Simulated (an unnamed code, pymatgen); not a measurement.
# Simulating diffraction from Li₂ScBr₄

Aim: the powder lines of Li2ScBr4, from the structure by a short script. The structure is made up (other elements in a known structure type) and was relaxed with DFT (PBE) in that symmetry; it need not be stable.

Library: pymatgen 2026.9.24; kinematic powder X-ray diffraction, neutral independent atoms without anomalous dispersion, Lorentz-polarisation factor of an unpolarised beam without monochromator.

## Run 1: Cu Kα (mean) X-rays, λ = 1.54184 Å

File run.py:

```python
from pymatgen.analysis.diffraction.xrd import XRDCalculator
from pymatgen.core import Lattice, Structure

s = Structure.from_spacegroup(
    "P-42m", Lattice.tetragonal(5.92742, 6.18849),
    ["Br", "Sc", "Li"],
    [[0.75001, 0.75001, 0.26116],
     [0, 0, 0],
     [0.5, 0, 0.5]], tol=1e-3)
print(s.composition.formula, "|", len(s), "sites | density %.3f g/cm^3" % s.density)
calc = XRDCalculator(wavelength="CuKa", debye_waller_factors={"Br": 0.45, "Sc": 0.65, "Li": 0.73})
pat = calc.get_pattern(s, two_theta_range=(0, 50))
from math import pi
print("  2theta        Q        d        I  hkl")
for tt, d, i, hkls in zip(pat.x, pat.d_hkls, pat.y, pat.hkls):
    if i >= 0.1:
        print(f"{tt:8.3f} {2 * pi / d:8.4f} {d:8.4f} {i:8.2f}  " + " ".join("(" + " ".join(map(str, h["hkl"])) + ")x%d" % h["multiplicity"] for h in hkls))
```

```console
$ python run.py
```

```text
Li2 Sc1 Br4 | 7 sites | density 2.890 g/cm^3
  2theta        Q        d        I  hkl
  14.312   1.0153   6.1885     0.14  (0 0 1)x2
  14.946   1.0600   5.9274     3.66  (1 0 0)x4
  20.751   1.4678   4.2806     3.26  (1 0 1)x8
  21.198   1.4991   4.1913     0.90  (1 1 0)x4
  25.670   1.8106   3.4703   100.00  (1 1 1)x8
  28.854   2.0306   3.0942    12.10  (0 0 2)x2
  30.154   2.1200   2.9637    22.02  (2 0 0)x4
  32.646   2.2906   2.7430     0.95  (1 0 2)x8
  33.526   2.3506   2.6730     1.45  (2 0 1)x8
  33.814   2.3703   2.6508     0.85  (2 1 0)x8
  36.081   2.5240   2.4894     1.17  (1 1 2)x8
  36.888   2.5786   2.4367     1.31  (2 1 1)x16
  42.224   2.9356   2.1403    32.17  (2 0 2)x8
  43.168   2.9982   2.0957    15.29  (2 2 0)x4
  43.890   3.0459   2.0628     0.52  (0 0 3)x2
  45.033   3.1211   2.0131     0.69  (2 1 2)x16
  45.931   3.1801   1.9758     0.16  (3 0 0)x4
  46.620   3.2251   1.9482     0.31  (1 0 3)x8
  48.357   3.3382   1.8822     0.27  (3 0 1)x8
  48.571   3.3521   1.8744     0.15  (3 1 0)x8
  49.231   3.3948   1.8508    14.77  (1 1 3)x8
```

It took 0.96 s on 4 threads of Intel(R) Xeon(R) 6975P-C (Granite Rapids) (shared host), peak memory 0.17 GiB.

21 lines are printed; the strongest is 111 at 25.67° (d = 3.470 Å).

## Run 2: Cu Kα (mean) X-rays, λ = 1.54184 Å

Changes to run.py:

```diff
@@ -6 +6 @@
-    ["Br", "Sc", "Li"],
+    ["Br", {"Sc": 0.98, "Li": 0.02}, {"Li": 0.99, "Sc": 0.01}],
```

```console
$ python run.py
```

```text
Li2 Sc1 Br4 | 7 sites | density 2.890 g/cm^3
  2theta        Q        d        I  hkl
  14.312   1.0153   6.1885     0.10  (0 0 1)x2
  14.946   1.0600   5.9274     3.54  (1 0 0)x4
  20.751   1.4678   4.2806     3.14  (1 0 1)x8
  21.198   1.4991   4.1913     0.82  (1 1 0)x4
  25.670   1.8106   3.4703   100.00  (1 1 1)x8
  28.854   2.0306   3.0942    12.10  (0 0 2)x2
  30.154   2.1200   2.9637    22.02  (2 0 0)x4
  32.646   2.2906   2.7430     0.91  (1 0 2)x8
  33.526   2.3506   2.6730     1.37  (2 0 1)x8
  33.814   2.3703   2.6508     0.82  (2 1 0)x8
  36.081   2.5240   2.4894     1.13  (1 1 2)x8
  36.888   2.5786   2.4367     1.27  (2 1 1)x16
  42.224   2.9356   2.1403    32.17  (2 0 2)x8
  43.168   2.9982   2.0957    15.29  (2 2 0)x4
  43.890   3.0459   2.0628     0.50  (0 0 3)x2
  45.033   3.1211   2.0131     0.67  (2 1 2)x16
  45.931   3.1801   1.9758     0.16  (3 0 0)x4
  46.620   3.2251   1.9482     0.30  (1 0 3)x8
  48.357   3.3382   1.8822     0.26  (3 0 1)x8
  48.571   3.3521   1.8744     0.14  (3 1 0)x8
  49.231   3.3948   1.8508    14.77  (1 1 3)x8
```

Run time: 0.99 s on 4 threads of Intel(R) Xeon(R) 6975P-C (Granite Rapids), with other jobs on the host, peak memory 0.17 GiB.

21 lines are printed; the strongest is 111 at 25.67° (d = 3.470 Å), with Sc on site 2 exchanged with Li on site 3, x = 0.02.

## Run 3: Cu Kα (mean) X-rays, λ = 1.54184 Å

Changes to run.py:

```diff
@@ -6 +6 @@
-    ["Br", {"Sc": 0.98, "Li": 0.02}, {"Li": 0.99, "Sc": 0.01}],
+    ["Br", {"Sc": 0.92, "Li": 0.08}, {"Li": 0.96, "Sc": 0.04}],
```

```console
$ python run.py
```

```text
Li2 Sc1 Br4 | 7 sites | density 2.890 g/cm^3
  2theta        Q        d        I  hkl
  14.946   1.0600   5.9274     3.17  (1 0 0)x4
  20.751   1.4678   4.2806     2.81  (1 0 1)x8
  21.198   1.4991   4.1913     0.60  (1 1 0)x4
  25.670   1.8106   3.4703   100.00  (1 1 1)x8
  28.854   2.0306   3.0942    12.10  (0 0 2)x2
  30.154   2.1200   2.9637    22.02  (2 0 0)x4
  32.646   2.2906   2.7430     0.82  (1 0 2)x8
  33.526   2.3506   2.6730     1.15  (2 0 1)x8
  33.814   2.3703   2.6508     0.74  (2 1 0)x8
  36.081   2.5240   2.4894     1.03  (1 1 2)x8
  36.888   2.5786   2.4367     1.13  (2 1 1)x16
  42.224   2.9356   2.1403    32.17  (2 0 2)x8
  43.168   2.9982   2.0957    15.29  (2 2 0)x4
  43.890   3.0459   2.0628     0.46  (0 0 3)x2
  45.033   3.1211   2.0131     0.60  (2 1 2)x16
  45.931   3.1801   1.9758     0.14  (3 0 0)x4
  46.620   3.2251   1.9482     0.26  (1 0 3)x8
  48.357   3.3382   1.8822     0.23  (3 0 1)x8
  48.571   3.3521   1.8744     0.10  (3 1 0)x8
  49.231   3.3948   1.8508    14.77  (1 1 3)x8
```

Time and hardware: 0.93 s on 4 threads of Intel(R) Xeon(R) 6975P-C (Granite Rapids), on a shared host, peak memory 0.17 GiB.

20 lines are printed; the strongest is 111 at 25.67° (d = 3.470 Å), with Sc on site 2 exchanged with Li on site 3, x = 0.08.

## Run 4: Cu Kα (mean) X-rays, λ = 1.54184 Å

Changes to run.py:

```diff
@@ -6 +6 @@
-    ["Br", {"Sc": 0.92, "Li": 0.08}, {"Li": 0.96, "Sc": 0.04}],
+    ["Br", {"Sc": 0.75, "Li": 0.25}, {"Li": 0.875, "Sc": 0.125}],
```

```console
$ python run.py
```

```text
Li2 Sc1 Br4 | 7 sites | density 2.890 g/cm^3
  2theta        Q        d        I  hkl
  14.946   1.0600   5.9274     2.24  (1 0 0)x4
  20.751   1.4678   4.2806     1.98  (1 0 1)x8
  21.198   1.4991   4.1913     0.16  (1 1 0)x4
  25.670   1.8106   3.4703   100.00  (1 1 1)x8
  28.854   2.0306   3.0942    12.10  (0 0 2)x2
  30.154   2.1200   2.9637    22.02  (2 0 0)x4
  32.646   2.2906   2.7430     0.57  (1 0 2)x8
  33.526   2.3506   2.6730     0.63  (2 0 1)x8
  33.814   2.3703   2.6508     0.52  (2 1 0)x8
  36.081   2.5240   2.4894     0.83  (1 1 2)x8
  36.888   2.5786   2.4367     0.79  (2 1 1)x16
  42.224   2.9356   2.1403    32.17  (2 0 2)x8
  43.168   2.9982   2.0957    15.29  (2 2 0)x4
  43.890   3.0459   2.0628     0.34  (0 0 3)x2
  45.033   3.1211   2.0131     0.42  (2 1 2)x16
  46.620   3.2251   1.9482     0.19  (1 0 3)x8
  48.357   3.3382   1.8822     0.16  (3 0 1)x8
  49.231   3.3948   1.8508    14.77  (1 1 3)x8
```

Time and hardware: 0.95 s on 4 threads of Intel(R) Xeon(R) 6975P-C (Granite Rapids) (shared host), peak memory 0.17 GiB.

18 lines are printed; the strongest is 111 at 25.67° (d = 3.470 Å), with Sc on site 2 exchanged with Li on site 3, x = 0.25.

## Run 5: Cu Kα (mean) X-rays, λ = 1.54184 Å

Changes to run.py:

```diff
@@ -6 +6 @@
-    ["Br", {"Sc": 0.75, "Li": 0.25}, {"Li": 0.875, "Sc": 0.125}],
+    ["Br", {"Sc": 0.7, "Li": 0.3}, {"Li": 0.85, "Sc": 0.15}],
```

```console
$ python run.py
```

```text
Li2 Sc1 Br4 | 7 sites | density 2.890 g/cm^3
  2theta        Q        d        I  hkl
  14.312   1.0153   6.1885     0.14  (0 0 1)x2
  14.946   1.0600   5.9274     1.99  (1 0 0)x4
  20.751   1.4678   4.2806     1.76  (1 0 1)x8
  25.670   1.8106   3.4703   100.00  (1 1 1)x8
  28.854   2.0306   3.0942    12.10  (0 0 2)x2
  30.154   2.1200   2.9637    22.02  (2 0 0)x4
  32.646   2.2906   2.7430     0.51  (1 0 2)x8
  33.526   2.3506   2.6730     0.50  (2 0 1)x8
  33.814   2.3703   2.6508     0.46  (2 1 0)x8
  36.081   2.5240   2.4894     0.79  (1 1 2)x8
  36.888   2.5786   2.4367     0.71  (2 1 1)x16
  42.224   2.9356   2.1403    32.17  (2 0 2)x8
  43.168   2.9982   2.0957    15.29  (2 2 0)x4
  43.890   3.0459   2.0628     0.31  (0 0 3)x2
  45.033   3.1211   2.0131     0.37  (2 1 2)x16
  46.620   3.2251   1.9482     0.17  (1 0 3)x8
  48.357   3.3382   1.8822     0.15  (3 0 1)x8
  49.231   3.3948   1.8508    14.77  (1 1 3)x8
```

It took 0.94 s on 4 threads of Intel(R) Xeon(R) 6975P-C (Granite Rapids) (shared host), peak memory 0.17 GiB.

18 lines are printed; the strongest is 111 at 25.67° (d = 3.470 Å), with Sc on site 2 exchanged with Li on site 3, x = 0.3.

**Reading.** The cell of run 1 is tetragonal, P-42m. In the true structure no condition holds for general hkl: the lattice is primitive. The space group sets no further condition on zones or rows. Absences alone leave P4, P-4, P4/m, P422, P4mm, P-42m, P-4m2 and P4/mmm; intensities must choose among them.

[Logs are printed without paths, hosts, clocks, repeated set-up lines and the standing remarks that a program may print on its own settings, such as how far it seeks lower states.]

[A formula made up here can match a known compound.]
